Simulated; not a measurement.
# 1T-SnS2 bilayer (AB) in a perpendicular field, part 2 of 4

What dipole does a perpendicular field induce in the 1T-SnS2 bilayer (AB), and does the gap follow? A positive field points along +c.

Plane-wave DFT, PBE-D3(BJ), built-in PAW (the session's first sound run).

So far. Step 2 (Relaxing the slab): The lattice constant a goes from 3.700 to 3.666 Å.

## (3) Atoms held, field 0

A sawtooth potential applies the field, turning back in the middle of the vacuum. With the dipole correction the typed value is the field outside the slab. The induced dipole is small, so the SCF threshold is tight.

The cell differs from the one that the last finished run ended in (c 44.230 → 26.904 Å).

Contents of input.yaml:

```yaml
crystal:
  lattice:
    - [3.6659147724, 0.0, 0.0]
    - [-1.8329573862, 3.174775321, 0.0]
    - [0.0, 0.0, 26.9044185409]
  atoms:
    - { symbol: S, position: [0.6666666667, 0.3333333333, 0.3345175435] }
    - { symbol: Sn, position: [0.0, 0.0, 0.389608889] }
    - { symbol: S, position: [0.3333333333, 0.6666666667, 0.4445989288] }
    - { symbol: S, position: [0.0, 0.0, 0.5554010712] }
    - { symbol: Sn, position: [0.3333333333, 0.6666666667, 0.610391111] }
    - { symbol: S, position: [0.6666666667, 0.3333333333, 0.6654824565] }
kpoints:
  mp_grid: { grid: [18, 18, 1] }
  band_path:
    path: [[0, 0, 0], [0.5, 0, 0], [0.33333333, 0.33333333, 0], [0, 0, 0]]
    npoints: 16
hamiltonian:
  xc: pbe
  dispersion: d3bj
scf:
  occupations: { method: fermi_dirac, width: 0.05 }
  convergence: { dr2_threshold: 1.0e-10 }
efield:
  axis: 3
  dipole_correction: true
  ramp_position: 0.97
  ramp_width: 0.06
  amplitude: 0
output:
  dos: { projected: true, e_range: [-6, 5] }
  bader: true
  write_potential: true
  write_density: true
  volumetric_format: npy
  elf: true
```

Run with:

```sh
dft run input.yaml --threads 4 --pin off --max-ram 6144MiB --backend cpu --events-out ev --progress --plain --runs-dir out
```

Numbers of over 12 decimals in the logs are rounded to 6 here.

Log:

```text
[...]
Crystal: 6 atoms, lattice volume = 313.126 Å³
Basis set: ecut = 420 eV, 6089 PW (Γ)
Bands: 32, of which v1, the nominal top of the filled ones, is band 26 counted from 1 (25 counted from 0)
Symmetry: 6 space group operations
k-points: 37 of 324 (time reversal used)
[...]
SCF iter   1: F=—  HF=-15660.543156 eV  |F-HF|=—  |Δ(HF+E_count)|=         —  Δρ=1.00e-3  dr2=1.43e-2  ethr=1.77e-3  p=0.000 e·Å  D=1.78e-14 V/Å  ΔV_dip=-0.00 eV  dr2_dipole=1.53e-8  V_vac-E_F(+/−)=5.86/5.86 eV  ⟨swp⟩=11.9  Hψ=7503  notcnv=0
efield: sawtooth ramp at fractional position 0.9700 (set: `efield.ramp_position`, or a place that a band, a saddle search or an elastic batch's reference lends), width 0.0600; the density the first Hamiltonian is built on has a dipole p = 0.000 e·Å; the dipole correction subtracts the counter field D = 1.78e-14 V/Å, which shifts the + side's vacuum level by -0.00 eV against the − side's; the planar-averaged density in the ramp window peaks in size at 6.3e-6 e/Å³
[...]
SCF iter   2: F=—  HF=-15660.542232 eV  |F-HF|=—  |Δ(HF+E_count)|=   9.24e-4  Δρ=1.00e-3  dr2=2.13e-2  ethr=2.76e-5  p=-0.000 e·Å  D=-3.70e-5 V/Å  ΔV_dip=0.00 eV  dr2_dipole=4.86e-8  V_vac-E_F(+/−)=6.04/6.04 eV  ⟨swp⟩=3.2  Hψ=2347  notcnv=0  defer=51
[...]
SCF iter  11: F=-15660.540666 eV  HF=-15660.540666 eV  |F-HF|=9.09e-12  |Δ(HF+E_count)|=  1.15e-10  Δρ=6.42e-8  dr2=2.88e-11  ethr=1.00e-12  p=0.000 e·Å  D=1.39e-7 V/Å  ΔV_dip=-0.00 eV  dr2_dipole=3.77e-13  V_vac-E_F(+/−)=6.02/6.02 eV  ⟨swp⟩=9.6  Hψ=3805  notcnv=0
SCF 1 converged in 11 iterations: F = -15660.540666 eV  dr2 = 2.88e-11
[...]
NSCF: frozen V_eff on 49 k-points
efield: sawtooth ramp at fractional position 0.9700 (kept from the solve that this one continues, or follows in the run), width 0.0600; the density the first Hamiltonian is built on has a dipole p = 0.000 e·Å; the dipole correction subtracts the counter field D = 1.39e-7 V/Å, which shifts the + side's vacuum level by -0.00 eV against the − side's; the planar-averaged density in the ramp window peaks in size at 1.0e-7 e/Å³
WARN: The output density's exchange-correlation potential varies sharply where the density is thin. Do not read a vacuum level from v_tot or v_xc, or from such a field of the output density. On a cell that repeats whose density bears no net charge and no dipole along the vacuum's axis use v_es (v_loc + v_h of the components); under efield.dipole_correction with no amplitude use v_es + v_field, which holds any externa [...]
SCF converged after 11 iterations
Free energy (F): -15660.540666 eV
[...]
Internal energy: -15660.540666 eV  (E = F + TS)
E sigma→0 (E₀):  -15660.540666 eV
Entropy (-TS):   -0.000000 eV (-0.000 meV/atom)
Fermi energy:    -0.321137 eV
Dipole field:    D = -0.000001 V/Å  (p = -0.000001 e·Å, saw-weighted, corrected)
Work function:   Φ+ = 6.0161 eV   Φ− = 6.0161 eV
Levels:          The Fermi level and band energies are counted from a zero that moves with the ramp; work functions are not
[...]
--- Band table (eV; the first three rows and the last of 37) ---
  k-point 0: bands = [... 22 lower, -1.2145, -1.2145, -1.1564, -1.1564, 1.1529, 1.7743, 2.7193, 2.8112, ... 2 higher]
  k-point 1: bands = [... 22 lower, -1.3453, -1.2646, -1.1776, -1.1108, 1.3371, 1.8625, 2.9156, 3.0098, ... 2 higher]
  k-point 2: bands = [... 22 lower, -1.6609, -1.3274, -1.1417, -1.0586, 1.6786, 1.9830, 3.3033, 3.4316, ... 2 higher]
  k-point 36: bands = [... 22 lower, -1.8543, -1.7755, -1.7755, -1.6211, 1.6145, 1.6145, 4.5932, 5.0234, ... 2 higher]
--- Bader charges: 6 sites ---
  site symbol  charge [e]  shift [e]
     0      S     -0.7803     0.0007
     1     Sn      1.5598     0.0014
     2      S     -0.7795     0.0007
     3      S     -0.7795     0.0007
     4     Sn      1.5599     0.0014
     5      S     -0.7803     0.0007
  estimated error of the sums over rays = 6.5e-4 e
```

The job ended after 29 s (4 threads of Arm Neoverse V1, shared host; peak memory 0.74 GiB; 1.9 min of CPU time).

In the SCF lines HF is the Harris–Foulkes energy and dr2 the Hartree energy of the density residual, in eV; the loop may stop once dr2 is under the threshold and the program's other checks hold. Hψ counts applications of the Hamiltonian.

This step gave:

```yaml
dipole_along_the_normal: -9.01e-7 e·Å
gap_along_the_path: 1.343 eV
smallest_direct_gap_along_the_path: 1.571 eV
ionisation_energy_upper_face: 6.743 eV
electron_affinity_upper_face: 5.399 eV
gap_the_smaller_of_path_and_mesh: 1.343 eV
```

Running mean over a fixed 2.5 Å (it still follows the layers) of the planar mean; the ramp of the sawtooth is left out. Electron's electrostatic potential energy less the Fermi level against z:

z (Å), electron's electrostatic potential energy less the Fermi level (eV) and a bar from the least value:
```
      3.5       6.02 ##############################
      4.0       6.02 ##############################
      4.5       6.02 ##############################
      5.0       6.02 ##############################
      5.5       6.01 ##############################
      6.0       5.99 ##############################
      6.5       5.91 ##############################
      7.0       5.50 ############################
      7.5       4.04 ########################
      8.0       1.88 ##################
      8.5      -0.33 ###########
      9.0      -2.19 ######
      9.5      -3.39 ##
     10.0      -4.05 
     10.5      -4.17 
     11.0      -4.04 
     11.5      -3.35 ##
     12.0      -2.13 ######
     12.5      -0.32 ###########
     13.0       1.43 ################
     13.5       1.96 ##################
     14.0       1.14 ################
     14.5      -0.70 ##########
     15.0      -2.40 #####
     15.5      -3.53 ##
     16.0      -4.09 
     16.5      -4.17 
     17.0      -3.98 #
     17.5      -3.19 ###
     18.0      -1.89 #######
     18.5       0.08 #############
     19.0       2.31 ###################
     19.5       4.40 #########################
     20.0       5.63 #############################
     20.5       5.94 ##############################
     21.0       6.00 ##############################
     21.5       6.01 ##############################
     22.0       6.02 ##############################
     22.5       6.02 ##############################
     23.0       6.02 ##############################
     23.5       6.02 ##############################
```

The density of states has structure finer than the step of the table below, so its rows give means over 0.25 eV, whole bins alone (the curve runs from -6 to 2.6 eV). Peaks (eV: height): -2.940: 7.05, -1.560: 14.3, -1.260: 12.4, -1.010: 11.8, -0.950: 11.1, -0.820: 13.5, 1.990: 6.08.

Density of states against energy, zero at the Fermi level of the run, which the smearing sets inside the gap; means over each step:

```tsv
energy (eV)	density of states (states/eV a cell)
-5.75	0.654
-5.50	0.700
-5.25	0.190
-5.00	2.03
-4.75	3.69
-4.50	3.30
-4.25	2.30
-4.00	2.58
-3.75	3.13
-3.50	3.46
-3.25	4.27
-3.00	5.98
-2.75	4.83
-2.50	3.49
-2.25	2.54
-2.00	3.07
-1.75	4.65
-1.50	7.83
-1.25	8.00
-1.00	8.77
-0.75	4.97
-0.50	0
-0.25	0
0.00	0
0.25	0
0.50	0.00421
0.75	0.592
1.00	1.00
1.25	1.71
1.50	2.23
1.75	3.75
2.00	4.25
2.25	2.80
```

Projected DOS per atom over height of the atomic layer and energy from the Fermi level. Layers: S Sn S S Sn S from below.

Ten even steps from '_' (0.00 states/eV) to '@' (2.16 states/eV), each cell a mean:
```
____________
::--::::--::
::::::::::::
............
____________
____________
____________
____________
==__====__==
@@__@@@@__@@
@@__####__@@
==__----__==
::__::::__::
==..====..==
==::====::==
--::----::--
::..::::..::
....::::....
::::----::::
............
____________
..__....__..
```
Columns: height of the atomic layer (Å) from 9 to 17.9 (not evenly spaced); rows upwards: energy from the Fermi level (eV) from -5.96 to 2.59.

Electronic bands along the path, in eV, zero at the Fermi level of the run, which the smearing sets inside the gap:

```tsv
point	band 23	band 24	band 25	band 26	band 27	band 28	band 29	band 30
Γ	-0.89	-0.89	-0.84	-0.84	1.47	2.10	3.04	3.13
halfway	-1.64	-0.97	-0.91	-0.78	1.75	1.90	4.04	4.38
M	-1.57	-1.12	-0.99	-0.95	0.62	1.01	3.90	4.08
halfway	-1.61	-1.58	-1.29	-1.03	1.40	1.76	4.84	5.02
K	-1.53	-1.45	-1.45	-1.30	1.94	1.94	4.91	5.34
halfway	-1.70	-1.44	-1.33	-0.77	2.03	2.22	4.73	4.89
Γ	-0.89	-0.89	-0.84	-0.84	1.47	2.10	3.04	3.13
```

ELF in the ca plane at fractional y = 0.000, with atoms of Sn and S within 0.2 Å of it. It is the smooth field of the valence electrons, not physical close to the nuclei.

Ten even steps from '0' (0.00) to '9' (0.92), each cell a mean:
```
00000000000000000000122000221000399724873100
00000000000000000011222212222100179988863111
00000000000000001245553222355430037888642234
00000000000000013567765222567762002444322247
00000000000000024678875212578874000011222358
00000000000000013678775212577773001122222257
00000000000000002456664222466641015676532245
00000000000000000123432222234310158998852122
00000000000000000001222101221100389867873100
00000000000000000000122000221000499602773000
```
Columns run along c (16.0 Å, from fractional 0.06 to 0.66 of the cell), rows up along a (3.7 Å). Atoms in or near the plane, at fractional coordinates: Sn at (0.39, 0.00), S at (0.56, 0.00).

Valence density in the ca plane at fractional y = 0.000, with atoms of Sn and S within 0.2 Å of it. It is the smooth field of the valence electrons, not physical close to the nuclei.

Values in units of 1e0 e/Å³, 6 rows by 16 columns, each cell a mean:
```
0.0 0.0 0.0 0.0 0.0 0.0 0.0 0.2 4.2 2.8 0.1 0.0 0.6 0.9 0.4 0.1
0.0 0.0 0.0 0.0 0.0 0.0 0.1 0.2 0.5 0.4 0.2 0.1 0.2 0.5 0.3 0.2
0.0 0.0 0.0 0.0 0.0 0.0 0.1 0.3 0.2 0.2 0.3 0.1 0.0 0.1 0.3 0.4
0.0 0.0 0.0 0.0 0.0 0.0 0.1 0.3 0.2 0.2 0.3 0.1 0.1 0.2 0.3 0.3
0.0 0.0 0.0 0.0 0.0 0.0 0.0 0.2 1.0 0.7 0.1 0.0 0.3 0.7 0.3 0.1
0.0 0.0 0.0 0.0 0.0 0.0 0.0 0.2 6.3 4.2 0.1 0.0 0.7 0.8 0.4 0.1
```
Columns run along c (16.0 Å, from fractional 0.06 to 0.66 of the cell), rows up along a (3.7 Å). Atoms in or near the plane, at fractional coordinates: Sn at (0.39, 0.00), S at (0.56, 0.00).

Electrostatic potential energy in the ca plane at fractional y = 0.000, with atoms of Sn and S within 0.2 Å of it. With pseudopotentials it is smooth inside the atoms' cores, unlike the true potential.

Values in eV, 6 rows by 16 columns, each cell a mean:
```
  6   6   6   6   6   6   5  -2  -7  -9   1   5  -8 -21  -2   3
  6   6   6   6   6   6   4   1  -9  -7   2   5   2  -5  -2   0
  6   6   6   6   6   6   4  -1   1   0  -1   4   5   2  -7  -4
  6   6   6   6   6   6   4   0  -1  -1   0   4   4   1  -6  -3
  6   6   6   6   6   6   5   1 -13 -11   2   5  -1 -12  -1   1
  6   6   6   6   6   6   5  -2  -3  -7   1   5 -10 -21  -3   3
```
Columns run along c (16.0 Å, from fractional 0.06 to 0.66 of the cell; values clipped at the 3rd and 97th percentile), rows up along a (3.7 Å). Atoms in or near the plane, at fractional coordinates: Sn at (0.39, 0.00), S at (0.56, 0.00).

The gap is 1.34 eV, with the valence edge 6.74 eV and the conduction edge 5.40 eV under the upper vacuum level.

## (4) Atoms held, field 0.05 V/Å

Changes to input.yaml since step 3:

```diff
@@ -28,6 +28,4 @@
   ramp_width: 0.06
-  amplitude: 0
+  amplitude: 0.05
 output:
-  dos: { projected: true, e_range: [-6, 5] }
-  bader: true
   write_potential: true
@@ -35,2 +33 @@
   volumetric_format: npy
-  elf: true
```

Log:

```text
[...]
Crystal: 6 atoms, lattice volume = 313.126 Å³
Basis set: ecut = 420 eV, 6089 PW (Γ)
Bands: 32, of which v1, the nominal top of the filled ones, is band 26 counted from 1 (25 counted from 0)
Symmetry: 6 space group operations
k-points: 37 of 324 (time reversal used)
[...]
k-point 0: bands = [... 22 lower, -1.2257, -1.2257, -1.1452, -1.1452, 1.1515, 1.7754, 2.7115, 2.8188, ... 2 higher]
  k-point 1: bands = [... 22 lower, -1.3513, -1.2572, -1.1878, -1.1007, 1.3354, 1.8639, 2.9080, 3.0173, ... 2 higher]
  k-point 2: bands = [... 22 lower, -1.6533, -1.3267, -1.1503, -1.0501, 1.6759, 1.9855, 3.2974, 3.4373, ... 2 higher]
  k-point 36: bands = [... 22 lower, -1.8585, -1.8002, -1.7509, -1.6171, 1.5869, 1.6420, 4.5923, 4.9942, ... 2 higher]
[key lines of the parts left out:]
SCF converged after 13 iterations
Free energy (F): -15660.541439 eV
Fermi energy:    -0.320259 eV
Dipole field:    D = 0.017870 V/Å  (p = 0.030923 e·Å, saw-weighted, corrected)
```

It took 19 s on 4 threads; peak memory 0.73 GiB.

The dipole is 0.0309 e·Å, and the gap 1.334 eV.

## (5) Single point, field -0.05 V/Å

Changes to input.yaml since step 4:

```diff
@@ -28,3 +28,3 @@
   ramp_width: 0.06
-  amplitude: 0.05
+  amplitude: -0.05
 output:
```

Log:

```text
[...]
Crystal: 6 atoms, lattice volume = 313.126 Å³
Basis set: ecut = 420 eV, 6089 PW (Γ)
Bands: 32, of which v1, the nominal top of the filled ones, is band 26 counted from 1 (25 counted from 0)
Symmetry: 6 space group operations
k-points: 37 of 324 (time reversal used)
[...]
k-point 0: bands = [... 22 lower, -1.2257, -1.2257, -1.1452, -1.1452, 1.1515, 1.7754, 2.7115, 2.8188, ... 2 higher]
  k-point 1: bands = [... 22 lower, -1.3513, -1.2572, -1.1878, -1.1007, 1.3354, 1.8639, 2.9080, 3.0173, ... 2 higher]
  k-point 2: bands = [... 22 lower, -1.6533, -1.3267, -1.1503, -1.0501, 1.6759, 1.9855, 3.2974, 3.4373, ... 2 higher]
  k-point 36: bands = [... 22 lower, -1.8585, -1.8002, -1.7509, -1.6171, 1.5869, 1.6420, 4.5923, 4.9942, ... 2 higher]
[key lines of the parts left out:]
SCF converged after 13 iterations
Free energy (F): -15660.541439 eV
Fermi energy:    -0.320258 eV
Dipole field:    D = -0.017870 V/Å  (p = -0.030923 e·Å, saw-weighted, corrected)
```

Wall time 19 s (4 threads); peak memory 0.72 GiB.

The dipole is -0.0309 e·Å, and the gap 1.334 eV.

## (6) Atoms held, field 0.1 V/Å

Changes to input.yaml since step 5:

```diff
@@ -28,3 +28,3 @@
   ramp_width: 0.06
-  amplitude: -0.05
+  amplitude: 0.1
 output:
```

Log:

```text
[...]
Crystal: 6 atoms, lattice volume = 313.126 Å³
Basis set: ecut = 420 eV, 6089 PW (Γ)
Bands: 32, of which v1, the nominal top of the filled ones, is band 26 counted from 1 (25 counted from 0)
Symmetry: 6 space group operations
k-points: 37 of 324 (time reversal used)
[...]
k-point 0: bands = [... 22 lower, -1.2480, -1.2480, -1.1226, -1.1226, 1.1473, 1.7789, 2.6931, 2.8368, ... 2 higher]
  k-point 1: bands = [... 22 lower, -1.3640, -1.2395, -1.2094, -1.0792, 1.3306, 1.8681, 2.8897, 3.0352, ... 2 higher]
  k-point 2: bands = [... 22 lower, -1.6351, -1.3247, -1.1701, -1.0306, 1.6680, 1.9927, 3.2819, 3.4522, ... 2 higher]
  k-point 36: bands = [... 22 lower, -1.8702, -1.8251, -1.7265, -1.6058, 1.5590, 1.6693, 4.5897, 4.9647, ... 2 higher]
[key lines of the parts left out:]
SCF converged after 12 iterations
Free energy (F): -15660.543758 eV
Fermi energy:    -0.317932 eV
Dipole field:    D = 0.035743 V/Å  (p = 0.061851 e·Å, saw-weighted, corrected)
```

It took 19 s on 4 threads; peak memory 0.71 GiB; 76 s of CPU time.

The dipole is 0.0619 e·Å, and the gap 1.310 eV.

## (7) Atoms held, field 0.2 V/Å

Changes to input.yaml since step 6:

```diff
@@ -28,3 +28,3 @@
   ramp_width: 0.06
-  amplitude: 0.1
+  amplitude: 0.2
 output:
```

Log:

```text
[...]
Crystal: 6 atoms, lattice volume = 313.126 Å³
Basis set: ecut = 420 eV, 6089 PW (Γ)
Bands: 32, of which v1, the nominal top of the filled ones, is band 26 counted from 1 (25 counted from 0)
Symmetry: 6 space group operations
k-points: 37 of 324 (time reversal used)
[...]
k-point 0: bands = [... 22 lower, -1.2980, -1.2980, -1.0702, -1.0702, 1.1313, 1.7924, 2.6446, 2.8837, ... 2 higher]
  k-point 1: bands = [... 22 lower, -1.3841, -1.2607, -1.1930, -1.0280, 1.3119, 1.8841, 2.8412, 3.0819, ... 2 higher]
  k-point 2: bands = [... 22 lower, -1.5873, -1.3167, -1.2203, -0.9816, 1.6396, 2.0187, 3.2369, 3.4948, ... 2 higher]
  k-point 36: bands = [... 22 lower, -1.9095, -1.8752, -1.6783, -1.5684, 1.5030, 1.7232, 4.5793, 4.9049, ... 2 higher]
[key lines of the parts left out:]
SCF converged after 14 iterations
Free energy (F): -15660.553037 eV
Fermi energy:    -0.311545 eV
Dipole field:    D = 0.071502 V/Å  (p = 0.123731 e·Å, saw-weighted, corrected)
```

Wall time 20 s (4 threads); peak memory 0.73 GiB.

The dipole is 0.124 e·Å, and the gap 1.241 eV.

## (8) Single point, field 0.3 V/Å

Changes to input.yaml since step 7:

```diff
@@ -28,4 +28,6 @@
   ramp_width: 0.06
-  amplitude: 0.2
+  amplitude: 0.3
 output:
+  dos: { projected: true, e_range: [-6, 5] }
+  bader: true
   write_potential: true
@@ -33 +35,2 @@
   volumetric_format: npy
+  elf: true
```

Log:

```text
[...]
Crystal: 6 atoms, lattice volume = 313.126 Å³
Basis set: ecut = 420 eV, 6089 PW (Γ)
Bands: 32, of which v1, the nominal top of the filled ones, is band 26 counted from 1 (25 counted from 0)
Symmetry: 6 space group operations
k-points: 37 of 324 (time reversal used)
[...]
k-point 36: bands = [... 22 lower, -1.9603, -1.9256, -1.6309, -1.5206, 1.4465, 1.7762, 4.5624, 4.8441, ... 2 higher]
--- Bader charges: 6 sites ---
  site symbol  charge [e]  shift [e]
     0      S     -0.7971     0.0007
     1     Sn      1.5594     0.0014
     2      S     -0.7684     0.0007
     3      S     -0.7904     0.0007
     4     Sn      1.5600     0.0014
     5      S     -0.7634     0.0007
  estimated error of the sums over rays = 7.0e-4 e
[key lines of the parts left out:]
SCF converged after 13 iterations
Free energy (F): -15660.568506 eV
Fermi energy:    -0.305930 eV
Dipole field:    D = 0.107292 V/Å  (p = 0.185663 e·Å, saw-weighted, corrected)
```

The job ended after 31 s (4 threads; peak memory 0.71 GiB; 2 min of CPU time).

The dipole is 0.186 e·Å, and the gap 1.156 eV.

(Part 2 of 4 ends here.)

[Logs are printed without paths, hosts, clocks, repeated set-up lines and the standing remarks that a program may print on its own settings, such as how far it seeks lower states.]

[Hosts, paths, dates, database ids (printed as entryN), source tags and the programs' standing remarks are cut or masked in the printed files.]

[Maps of the electrostatic potential energy from the program leave out the sawtooth potential of an applied field or a dipole correction, so their vacuum need not be flat; planar profiles and work functions include it.]

[The density of states shown here was stored with 400 of the rows of the run's finer table, so its peaks can read low, often by over a quarter, or be missed, and its means over a window can be off by a tenth or more.]
